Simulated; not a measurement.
# Fe(100) with 4 thermally displaced layers, 2x2: scattering by thermal displacements

How much do lattice vibrations at 300 K scatter the electrons of Fe? Layers with random displacements are laid between perfect leads, and the resistance is followed against their length. The measured value for the pure metal at this temperature is 9.98 µΩ cm (CRC Handbook of Chemistry and Physics, 84th ed., 2003, Electrical Resistivity of Pure Metals).

Method: plane-wave DFT, PBE, PAW files, collinear spin; ballistic transport by layer matching (Landauer), zero bias; PAW set soft_1.

**1. Starting point**

The cell holds 56 atoms: 56 Fe. Cell: a = 5.733 Å, b = 5.733 Å, c = 20.066 Å, α = 90.0°, β = 90.0°, γ = 90.0°. It derives from Fe. Regions: lead, 40 atoms (40 Fe); scattering region, 16 atoms (16 Fe). The structure is stacked along c, and the current runs across the ab planes.

**2. With 4 displaced layers**

Each atom of 4 layers is moved at random, by amounts drawn from a normal law 0.0614 Å wide in each direction from the Debye model (470 K) at 300 K. The layers about the cell's end stay perfect and serve as the lead. Disorder leaves little or no symmetry, which makes such runs dear. Energies from -0.05 to 0.05 eV in steps of 0.05 eV are too few for the program's thermal sum, so it prints no conductance; for a metal the transmission near the Fermi level serves, at a fraction of the cost.

Input file input.yaml:

```yaml
crystal:
  lattice:
    - [5.733, 0.0, 0.0]
    - [0.0, 5.733, 0.0]
    - [0.0, 0.0, 20.0655]
  atoms:
    - { symbol: Fe, position: [0.0, 0.0, 0.0357142857], spin: 3.0 }
    - { symbol: Fe, position: [0.0, 0.5, 0.0357142857], spin: 3.0 }
    - { symbol: Fe, position: [0.5, 0.0, 0.0357142857], spin: 3.0 }
    - { symbol: Fe, position: [0.5, 0.5, 0.0357142857], spin: 3.0 }
    - { symbol: Fe, position: [0.25, 0.25, 0.1071428571], spin: 3.0 }
    - { symbol: Fe, position: [0.25, 0.75, 0.1071428571], spin: 3.0 }
    - { symbol: Fe, position: [0.75, 0.25, 0.1071428571], spin: 3.0 }
    - { symbol: Fe, position: [0.75, 0.75, 0.1071428571], spin: 3.0 }
    - { symbol: Fe, position: [0.0, 0.0, 0.1785714286], spin: 3.0 }
    - { symbol: Fe, position: [0.0, 0.5, 0.1785714286], spin: 3.0 }
    - { symbol: Fe, position: [0.5, 0.0, 0.1785714286], spin: 3.0 }
    - { symbol: Fe, position: [0.5, 0.5, 0.1785714286], spin: 3.0 }
    - { symbol: Fe, position: [0.25, 0.25, 0.25], spin: 3.0 }
    - { symbol: Fe, position: [0.25, 0.75, 0.25], spin: 3.0 }
    - { symbol: Fe, position: [0.75, 0.25, 0.25], spin: 3.0 }
    - { symbol: Fe, position: [0.75, 0.75, 0.25], spin: 3.0 }
    - { symbol: Fe, position: [0.0, 0.0, 0.3214285714], spin: 3.0 }
    - { symbol: Fe, position: [0.0, 0.5, 0.3214285714], spin: 3.0 }
    - { symbol: Fe, position: [0.5, 0.0, 0.3214285714], spin: 3.0 }
    - { symbol: Fe, position: [0.5, 0.5, 0.3214285714], spin: 3.0 }
    - { symbol: Fe, position: [0.2499268406, 0.2612110259, 0.395127787], spin: 3.0 }
    - { symbol: Fe, position: [0.2577583019, 0.7673476638, 0.3891658857], spin: 3.0 }
    - { symbol: Fe, position: [0.7432812129, 0.2358470732, 0.3925272191], spin: 3.0 }
    - { symbol: Fe, position: [0.7607032806, 0.7497647948, 0.394375461], spin: 3.0 }
    - { symbol: Fe, position: [0.9795231904, 0.0015760175, 0.4615087759], spin: 3.0 }
    - { symbol: Fe, position: [0.0190260135, 0.5095039447, 0.4671924949], spin: 3.0 }
    - { symbol: Fe, position: [0.4993799956, 0.0065677569, 0.4663000856], spin: 3.0 }
    - { symbol: Fe, position: [0.4963091985, 0.4946698977, 0.4639342954], spin: 3.0 }
    - { symbol: Fe, position: [0.2435116554, 0.2436307438, 0.5348466284], spin: 3.0 }
    - { symbol: Fe, position: [0.2421938896, 0.7582123746, 0.5308272837], spin: 3.0 }
    - { symbol: Fe, position: [0.7588257282, 0.2432960982, 0.5340426909], spin: 3.0 }
    - { symbol: Fe, position: [0.7355236062, 0.748454225, 0.5349559794], spin: 3.0 }
    - { symbol: Fe, position: [0.0020517421, 0.9942797918, 0.607429926], spin: 3.0 }
    - { symbol: Fe, position: [0.019500782, 0.5043830575, 0.6053862953], spin: 3.0 }
    - { symbol: Fe, position: [0.5102140275, 0.9986196988, 0.608961221], spin: 3.0 }
    - { symbol: Fe, position: [0.5065665262, 0.4958091325, 0.6012325761], spin: 3.0 }
    - { symbol: Fe, position: [0.25, 0.25, 0.6785714286], spin: 3.0 }
    - { symbol: Fe, position: [0.25, 0.75, 0.6785714286], spin: 3.0 }
    - { symbol: Fe, position: [0.75, 0.25, 0.6785714286], spin: 3.0 }
    - { symbol: Fe, position: [0.75, 0.75, 0.6785714286], spin: 3.0 }
    - { symbol: Fe, position: [0.0, 0.0, 0.75], spin: 3.0 }
    - { symbol: Fe, position: [0.0, 0.5, 0.75], spin: 3.0 }
    - { symbol: Fe, position: [0.5, 0.0, 0.75], spin: 3.0 }
    - { symbol: Fe, position: [0.5, 0.5, 0.75], spin: 3.0 }
    - { symbol: Fe, position: [0.25, 0.25, 0.8214285714], spin: 3.0 }
    - { symbol: Fe, position: [0.25, 0.75, 0.8214285714], spin: 3.0 }
    - { symbol: Fe, position: [0.75, 0.25, 0.8214285714], spin: 3.0 }
    - { symbol: Fe, position: [0.75, 0.75, 0.8214285714], spin: 3.0 }
    - { symbol: Fe, position: [0.0, 0.0, 0.8928571429], spin: 3.0 }
    - { symbol: Fe, position: [0.0, 0.5, 0.8928571429], spin: 3.0 }
    - { symbol: Fe, position: [0.5, 0.0, 0.8928571429], spin: 3.0 }
    - { symbol: Fe, position: [0.5, 0.5, 0.8928571429], spin: 3.0 }
    - { symbol: Fe, position: [0.25, 0.25, 0.9642857143], spin: 3.0 }
    - { symbol: Fe, position: [0.25, 0.75, 0.9642857143], spin: 3.0 }
    - { symbol: Fe, position: [0.75, 0.25, 0.9642857143], spin: 3.0 }
    - { symbol: Fe, position: [0.75, 0.75, 0.9642857143], spin: 3.0 }
magnetization:
  spin_polarized: true
kpoints:
  mp_grid: { grid: [4, 4, 1] }
hamiltonian:
  xc: pbe
  pseudopotentials: { kind: paw, paw: { folder: soft_1 } }
scf:
  occupations: { method: fermi_dirac, width: 0.1 }
output:
  transmission: { leads: [[0, 4]], kmesh: [8, 8], e_range: [-0.05, 0.05], de: 0.05 }
  write_potential: true
  write_density: true
  volumetric_format: npy
  elf: true
```

Started as:

```
> dft run input.yaml --threads 4 --pin off --max-ram 15360MiB --backend cpu --events-out ev --progress --plain --runs-dir out
```

Numbers of over 12 decimals in the logs are rounded to 6 here.

Log:

```text
Engine: dft, x86_64-unknown-linux-gnu
Pseudopotentials: kind: paw
Pseudopotential: Fe, paw, valence charge 16, recommended cutoff 420 eV (normal), soft_1/Fe.paw
Functional definition: PBE
  parameter kappa = 0.804
  parameter beta = 0.066725
  exchange = pbe_x(kappa = kappa, mu = beta*pi^2/3)
  correlation = pbe_c(beta = beta)
Crystal: 56 atoms, lattice volume = 659.499 Å³
Basis set: ecut = 420 eV, 12983 PW (Γ)
Bands: 639, of which v1, the nominal top of the filled ones, is band 448 counted from 1 (447 counted from 0)
Symmetry: 1 space group operations
Space group: P1 (ITA 1), of the structure as read, at distance tolerance 8.7e-5 Å
Magnetic group: BNS 1.1 (UNI 1), of the structure as read, at distance tolerance 8.7e-5 Å
k-points: 10 of 16 (time reversal used)
Non-local potential: Fe, projectors of the file, l = 0: 3, l = 1: 2, l = 2: 3, l = 3: 1
PAW form: soft (Blöchl's): semilocal exchange-correlation on the pseudo side does not see the compensation charge
PAW one-centre angular grid: Fe, 590 points (default); XC on 64 Gauss nodes
Initial density: superposition of atomic densities (chi_scale 0.1, normalization cell)
Starting moments: Σ|m| = 168 μB on 56 of 56 sites
Initial wavefunctions: pseudopotential atomic-orbital guess
Functional: x = pbe(κ = 0.804, μ = 0.219515), c = pbe(β = 0.066725)
SCF iter   1: F=—  HF=-250908.440816 eV  |F-HF|=—  |Δ(HF+E_count)|=         —  Δρ=1.17e-1 (↑1.17e-1 ↓4.47e-2)  dr2=6.69e1  dr2_m=2.63e1  M=119.901 μB ∫|m|=122.179 μB  β_m=0.30  ethr=3.10e-3  ⟨swp⟩=5.0  Hψ=41683  notcnv=0  defer=418
Mixer restart at iter 1: flushing history
preconditioner: auto → Kerker (q_TF=auto, 2.871 Å⁻¹)  [metal: Δε(μ)=0.002 eV  Ē_g=7.962 eV  σ=0.100 eV  W_gap=0.01  n_scr=262 (ndim 8)  ℏωp=30.6 eV  f_vac=0.000  D(μ)=54.98/eV (n_scr^D=644)]
spin=Collinear: Kerker preconditioning applied to the charge; magnetization (m = ρ↑ − ρ↓) channel mixes plain (no charge-response kernel on spin).
SCF iter   2: F=—  HF=-250880.540777 eV  |F-HF|=—  |Δ(HF+E_count)|=    2.79e1  Δρ=4.18e-2 (↑4.18e-2 ↓2.77e-2)  dr2=7.29e0  dr2_m=5.58e0  M=125.787 μB ∫|m|=129.265 μB  β_m=0.38  ethr=3.10e-3  ⟨swp⟩=2.5  Hψ=20604  notcnv=0  defer=1922
SCF iter   3: F=—  HF=-250892.086533 eV  |F-HF|=—  |Δ(HF+E_count)|=    1.15e1  Δρ=1.57e-2 (↑1.16e-2 ↓1.57e-2)  dr2=3.93e-1  dr2_m=9.52e-1  M=126.418 μB ∫|m|=131.405 μB  β_m=0.57  ethr=8.13e-4  ⟨swp⟩=2.0  Hψ=15022  notcnv=0  defer=1930
SCF iter   4: F=—  HF=-250905.486291 eV  |F-HF|=—  |Δ(HF+E_count)|=    1.34e1  Δρ=8.08e-3 (↑8.08e-3 ↓7.03e-3)  dr2=1.04e0  dr2_m=4.09e-2  M=125.014 μB ∫|m|=131.710 μB  β_m=0.79  ethr=4.38e-5  ⟨swp⟩=2.5  Hψ=23867  notcnv=0  defer=1938
SCF iter   5: F=—  HF=-250907.100527 eV  |F-HF|=—  |Δ(HF+E_count)|=    1.61e0  Δρ=5.47e-3 (↑5.47e-3 ↓1.96e-3)  dr2=2.27e-1  dr2_m=4.51e-2  M=123.223 μB ∫|m|=130.489 μB  β_m=0.77  ethr=4.38e-5  ⟨swp⟩=2.0  Hψ=23988  notcnv=0  defer=1934
SCF iter   6: F=—  HF=-250907.088138 eV  |F-HF|=—  |Δ(HF+E_count)|=   1.24e-2  Δρ=3.90e-3 (↑3.90e-3 ↓8.91e-4)  dr2=8.40e-2  dr2_m=2.02e-2  M=123.084 μB ∫|m|=130.426 μB  β_m=0.72  ethr=2.53e-5  ⟨swp⟩=2.0  Hψ=23639  notcnv=0  defer=1946
SCF iter   7: F=—  HF=-250907.076175 eV  |F-HF|=—  |Δ(HF+E_count)|=   1.20e-2  Δρ=6.46e-4 (↑6.46e-4 ↓3.09e-4)  dr2=3.44e-3  dr2_m=6.88e-4  M=123.255 μB ∫|m|=130.603 μB  β_m=0.81  ethr=9.38e-6  ⟨swp⟩=2.0  Hψ=18156  notcnv=0  defer=1944
SCF iter   8: F=—  HF=-250907.076118 eV  |F-HF|=—  |Δ(HF+E_count)|=   5.65e-5  Δρ=3.89e-4 (↑3.89e-4 ↓2.60e-4)  dr2=2.92e-3  dr2_m=9.82e-5  M=123.259 μB ∫|m|=130.612 μB  β_m=0.66  ethr=3.84e-7  ⟨swp⟩=2.0  Hψ=21423  notcnv=0  defer=1944
SCF iter   9: F=—  HF=-250907.075812 eV  |F-HF|=—  |Δ(HF+E_count)|=   3.06e-4  Δρ=1.15e-4 (↑1.15e-4 ↓6.14e-5)  dr2=2.27e-4  dr2_m=2.26e-5  M=123.251 μB ∫|m|=130.607 μB  β_m=0.77  ethr=3.26e-7  ⟨swp⟩=2.0  Hψ=16794  notcnv=0  defer=1944
SCF iter  10: F=—  HF=-250907.075836 eV  |F-HF|=—  |Δ(HF+E_count)|=   2.40e-5  Δρ=7.52e-5 (↑7.52e-5 ↓3.78e-5)  dr2=1.10e-4  dr2_m=3.43e-6  M=123.238 μB ∫|m|=130.595 μB  β_m=0.71  ethr=2.53e-8  ⟨swp⟩=2.0  Hψ=16630  notcnv=0  defer=1944
SCF iter  11: F=—  HF=-250907.075835 eV  |F-HF|=—  |Δ(HF+E_count)|=   1.04e-6  Δρ=5.41e-5 (↑5.41e-5 ↓2.53e-5)  dr2=7.72e-5  dr2_m=2.57e-6  M=123.240 μB ∫|m|=130.596 μB  β_m=0.77  ethr=1.23e-8  ⟨swp⟩=1.6  Hψ=16104  notcnv=0  defer=1944
SCF iter  12: F=—  HF=-250907.075836 eV  |F-HF|=—  |Δ(HF+E_count)|=   7.04e-7  Δρ=2.86e-5 (↑2.86e-5 ↓8.67e-6)  dr2=3.13e-5  dr2_m=8.87e-7  M=123.240 μB ∫|m|=130.596 μB  β_m=0.68  ethr=8.62e-9  ⟨swp⟩=1.0  Hψ=12780  notcnv=0  defer=1944
SCF iter  13: F=—  HF=-250907.075835 eV  |F-HF|=—  |Δ(HF+E_count)|=   6.20e-7  Δρ=8.83e-6 (↑8.83e-6 ↓4.78e-6)  dr2=1.34e-6  dr2_m=9.14e-8  M=123.240 μB ∫|m|=130.595 μB  β_m=0.60  ethr=3.50e-9  ⟨swp⟩=1.0  Hψ=12780  notcnv=0  defer=1944
SCF iter  14: F=—  HF=-250907.075835 eV  |F-HF|=—  |Δ(HF+E_count)|=   6.50e-8  Δρ=5.48e-6 (↑5.48e-6 ↓3.13e-6)  dr2=4.88e-7  dr2_m=3.10e-8  M=123.240 μB ∫|m|=130.596 μB  β_m=0.55  ethr=1.50e-10  ⟨swp⟩=2.0  Hψ=16704  notcnv=0  defer=1944
SCF iter  15: F=—  HF=-250907.075835 eV  |F-HF|=—  |Δ(HF+E_count)|=   1.69e-8  Δρ=2.15e-6 (↑2.15e-6 ↓1.15e-6)  dr2=3.93e-8  dr2_m=3.74e-9  M=123.240 μB ∫|m|=130.596 μB  β_m=0.57  ethr=5.44e-11  ⟨swp⟩=2.1  Hψ=15607  notcnv=0  defer=1944
SCF iter  16: F=—  HF=-250907.075835 eV  |F-HF|=—  |Δ(HF+E_count)|=   4.86e-9  Δρ=2.38e-6 (↑2.38e-6 ↓1.60e-6)  dr2=4.84e-7  dr2_m=2.44e-9  M=123.240 μB ∫|m|=130.596 μB  β_m=0.65  ethr=4.38e-12  ⟨swp⟩=2.0  Hψ=16698  notcnv=0  defer=1944
SCF iter  17: F=—  HF=-250907.075835 eV  |F-HF|=—  |Δ(HF+E_count)|=   3.73e-9  Δρ=1.30e-6 (↑1.30e-6 ↓9.94e-7)  dr2=1.55e-7  dr2_m=8.44e-10  M=123.240 μB ∫|m|=130.596 μB  β_m=0.57  ethr=4.38e-12  ⟨swp⟩=1.0  Hψ=12780  notcnv=0  defer=1944
SCF iter  18: F=-250907.075835 eV  HF=-250907.075835 eV  |F-HF|=2.50e-8  |Δ(HF+E_count)|=   1.60e-9  Δρ=5.35e-7 (↑5.35e-7 ↓3.61e-7)  dr2=2.53e-8  dr2_m=1.17e-10  M=123.240 μB ∫|m|=130.596 μB  ethr=4.38e-12  ⟨swp⟩=8.3  Hψ=44903  notcnv=0
SCF 1 converged in 18 iterations: F = -250907.075835 eV  dr2 = 2.53e-8
  greatest PAW one-centre occupation: 1.001 electrons in one spin orbital (limit 2), on the Fe atom at site 35 (counted from 0), in its partial waves of l = 1
transmission: 177 of 1768 steps passed
transmission: 360 of 1768 steps passed
[...]
transmission: 1768 of 1768 steps passed
some or all of what a close reads of its open shells is tried by no SCF: some or all of their fillings by name were not asked, since the model of its bands would take too long in so large a cell. Whether a lower state lies along it is not known (a run that goes on reads the state that it goes on from)
SCF converged after 18 iterations
Magnetization: 123.2403 μB (509.6201 up, 386.3799 down)
Absolute magnetization: 130.6052 μB (∫|ρ↑−ρ↓|, with the PAW one-centre terms)
Spin contamination: 2.2973 ħ² per cell (⟨S²⟩ above its minimum at these occupations)
Per-site moments (μB) at R_I (Å): [(2.260498, 1.024016), (2.259823, 1.024016), (2.259083, 1.024016), (2.259779, 1.024016), (2.258907, 1.024016), (2.263052, 1.024016), (2.259571, 1.024016), (2.259004, 1.024016), (2.257997, 1.024016), (2.265243, 1.024016), (2.253566, 1.024016), (2.266272, 1.024016), (2.264531, 1.024016), (2.272271, 1.024016), (2.261939, 1.024016), (2.265555, 1.024016), (2.220911, 0.994294), (2.309434,  [...]
Free energy (F): -250907.075835 eV
Harris-Foulkes:  -250907.075835 eV  (|F-HF|=2.50e-8)
Internal energy: -250905.299276 eV  (E = F + TS)
E sigma→0 (E₀):  -250906.187556 eV
Entropy (-TS):   -1.776558 eV (-31.724 meV/atom)
Fermi energy:    17.627121 eV
--- Per-component energies (eV) ---
  E_band       = -12610.992429
  E_kinetic    = 18463.475078
  E_local      = -120935.590648  (includes V_loc(G=0)·N_el)
  E_nonlocal   = 16202.965510
  E_hartree    = 49895.424229
  E_xc         = -6181.616882
  E_vxc        = -7939.655035  (∫ρ·V_xc dr)
  E_paw        = -77377.057303  (= ΣΔE_a)
  E_vpaw       = -18192.979939  (= ΣTr[D̂ρ^β])
  E_aug_tail   = -0.059067  (compensation charges beyond the density's cutoff)
  E_ewald      = -130972.840194
  E_smearing   = -1.776558  (= −TS)
  E_closure    = -0.000000  (closes the sum)
  Σ components = -250907.075835   (vs F -250907.075835, Δ=0.00e0)
--- Band table (eV; the first three rows and the last of 20) ---
  k-point 0 ↑: bands = [... 444 lower, 16.6852, 16.6963, 16.7023, 16.7079, 16.7129, 16.7170, 16.7203, 16.7209, ... 187 higher]
  k-point 1 ↑: bands = [... 444 lower, 16.6391, 16.6552, 16.6591, 16.6778, 16.6797, 16.6848, 16.6939, 16.7262, ... 187 higher]
  k-point 2 ↑: bands = [... 444 lower, 16.6455, 16.6511, 16.6570, 16.6619, 16.6645, 16.6691, 16.6700, 16.6735, ... 187 higher]
  k-point 9 ↓: bands = [... 444 lower, 19.1491, 19.1620, 19.1679, 19.1757, 19.1787, 19.1834, 19.1981, 19.2126, ... 187 higher]
--- Transmission ---
  basis      : 293 plane waves across, 26 finite elements along
  points     : 34, standing for a mesh of 8 x 8
  energies   : 3 from -0.050000 to 0.050000 eV about the Fermi level, 0.050000 eV apart; the leads are filled to 0.000000 eV, and channels, transmission and decay are at 0.000000 eV
  crystal 0  : Fe8, at the sites [0, 4], period 2.8665 Å, over 14.33 Å; its Hamiltonian steps by up to 41.8 meV: too much for a lead, lay more layers or, if its atoms are ordered, name the step of that order
    offset         : up to 0.0000 Å between an atom of the period and one for which it stands
    channels       : 7.968750e0 up, 3.531250e0 down
    conductance    : none, the energies end too early or step too widely for 300 K: set another output.transmission.e_range or a lower de, or, where they end at an eighth of basis.ecutwfc, a higher one
    slowest decay  : 0.0198 /Å at (0.5000, 0.5000)
  junction   : crystal 0 to crystal 0, 0.00 to 17.20 Å
    transmission   : 7.161072e0 up, 3.183464e0 down
    conductance    : none, the energies end too early or step too widely for 300 K: set another output.transmission.e_range or a lower de, or, where they end at an eighth of basis.ecutwfc, a higher one
```

Wall time 27 min (4 threads of Intel Xeon Platinum 8259CL at 2.50GHz (Skylake/Cascade Lake), shared host); peak memory 7.5 GiB; 1.6 h of CPU time.

This step gave:

```
free energy                  : -250907.0758 eV
energy at zero smearing      : -250906.1876 eV
Fermi energy                 : 17.63 eV
magnetization                : 123.2 μB
absolute magnetization       : 130.6 μB
cell area                    : 32.87 Å²
transmission, spin up        : 7.161
transmission, spin down      : 3.183
open channels, spin up       : 7.969
open channels, spin down     : 3.531
step of the lead's potential : 41.8 meV
```

Per spin. Table of transmission, zone mean by energy, zero at the Fermi level:

```tsv
energy (eV)	T up	T down
-0.0500	7.05	3.35
0.0000	7.16	3.18
0.0500	6.90	3.09
```

Per spin. The open channels, zone mean by energy, zero at the Fermi level:

```tsv
energy (eV)	lead up	lead down
-0.0500	7.91	3.72
0.0000	7.97	3.53
0.0500	7.72	3.5
```

Transmission over k1 and k2. At 0.0000 eV from the Fermi level, spin up.

Values, 8 rows by 8 columns:
```
7.56 7.42 5.71 7.72 7.14 7.68 5.62 7.44
6.71 5.67 5.81 6.38 7.09 6.34 5.77 5.58
8.46 7.97 6.53 9.54 7.76 9.44 6.59 7.89
5.60 7.45 7.48 8.08 8.72 8.08 7.48 7.45
8.46 7.89 6.59 9.44 7.76 9.54 6.53 7.97
6.71 5.58 5.77 6.34 7.09 6.38 5.81 5.67
7.56 7.44 5.62 7.68 7.14 7.72 5.71 7.42
7.64 7.57 6.89 8.27 5.22 8.27 6.89 7.57
```
Columns: k1 (b1) from -0.5 to 0.375; rows upwards: k2 (b2) from -0.5 to 0.375.

Open channels over k1 and k2. At 0.0000 eV from the Fermi level, spin up.

Ten even steps from '0' (6.0) to '9' (11.0):
```
44064604
40024200
86296926
04468644
86296926
40024200
44064604
44480844
```
Columns: k1 (b1) from -0.5 to 0.375; rows upwards: k2 (b2) from -0.5 to 0.375.

Transmission over k1 and k2. At 0.0000 eV from the Fermi level, spin down.

Ten even steps from '_' (0.0) to '@' (11.6):
```
........::....::
....::::::::::..
....::##%%##::..
..::::##@@##::::
....::##%%##::..
....::::::::::..
..::....::......
__..............
```
Columns: k1 (b1) from -0.5 to 0.375; rows upwards: k2 (b2) from -0.5 to 0.375.

Open channels over k1 and k2. At 0.0000 eV from the Fermi level, spin down.

Ten even steps from '0' (0.0) to '9' (14.0):
```
12112112
11222221
11277721
12279722
11277721
11222221
12112112
01111111
```
Columns: k1 (b1) from -0.5 to 0.375; rows upwards: k2 (b2) from -0.5 to 0.375.

Spin density in the ca plane at fractional y = 0.000, with atoms of Fe within 0.2 Å of it.

Ten even steps from '0' (0.0 e/Å³) to '9' (4.3 e/Å³), each cell a mean:
```
00026410000364000015840000036300000363000004
00001000000010000001210000001000000010000000
00000000000000000000000000000000000000000000
00000000000000000000000000000000000000000000
00000000000000000000000000000000000000000000
00001100000010000000110000002100000010000000
00026410000364100002640000038410000463000004
00049610000495100004861000048510001595000015
00013200000132000001320000013100000231000002
00000000000000000000000000000000000000000000
00000000000000000000000000000000000000000000
00000000000000000000000000000000000000000000
00000000000000000000000000000000000000000000
00013200000132000001200000013200000231000002
00049610000496100014730000159510001595000016
```
Columns run along c (16.0 Å, from fractional 0.10 to 0.90 of the cell), rows up along a (5.7 Å). Atoms in or near the plane, at fractional coordinates: Fe at (0.18, 0.00), Fe at (0.18, 0.50), Fe at (0.32, 0.00), Fe at (0.32, 0.50), Fe at (0.46, 0.98), Fe at (0.47, 0.50), Fe at (0.61, 0.00), Fe at (0.61, 0.51), Fe at (0.75, 0.00), Fe at (0.75, 0.50), Fe at (0.89, 0.00), Fe at (0.89, 0.50).

Valence density in the ca plane at fractional y = 0.000, with atoms of Fe within 0.2 Å of it. It is the smooth field of the valence electrons, not physical close to the nuclei.

Values in e/Å³, 8 rows by 16 columns, each cell a mean:
```
 0  8  2  0  8  1  1 12  1  1  8  0  2  7  0  3
 0  0  0  0  0  0  0  1  0  0  0  0  0  0  0  0
 0  1  0  0  1  0  0  1  0  0  1  0  0  1  0  0
 0 13  3  1 14  1  1 14  1  2 15  1  3 12  0  5
 0  8  2  0  8  1  1  9  1  1  7  0  2  8  0  3
 0  0  0  0  0  0  0  0  0  0  0  0  0  0  0  0
 0  1  0  0  1  0  0  0  0  0  1  0  0  1  0  0
 0 13  3  1 14  1  1 11  0  2 14  0  3 12  0  5
```
Columns run along c (16.0 Å, from fractional 0.10 to 0.90 of the cell), rows up along a (5.7 Å). Atoms in or near the plane, at fractional coordinates: Fe at (0.18, 0.00), Fe at (0.18, 0.50), Fe at (0.32, 0.00), Fe at (0.32, 0.50), Fe at (0.46, 0.98), Fe at (0.47, 0.50), Fe at (0.61, 0.00), Fe at (0.61, 0.51), Fe at (0.75, 0.00), Fe at (0.75, 0.50), Fe at (0.89, 0.00), Fe at (0.89, 0.50).

(Continued in part 2 of 3.)

[Logs are printed without paths, hosts, clocks, repeated set-up lines and the standing remarks that a program may print on its own settings, such as how far it seeks lower states.]

[Hosts, paths, dates, database ids (printed as entryN), source tags and the programs' standing remarks are cut or masked in the printed files.]
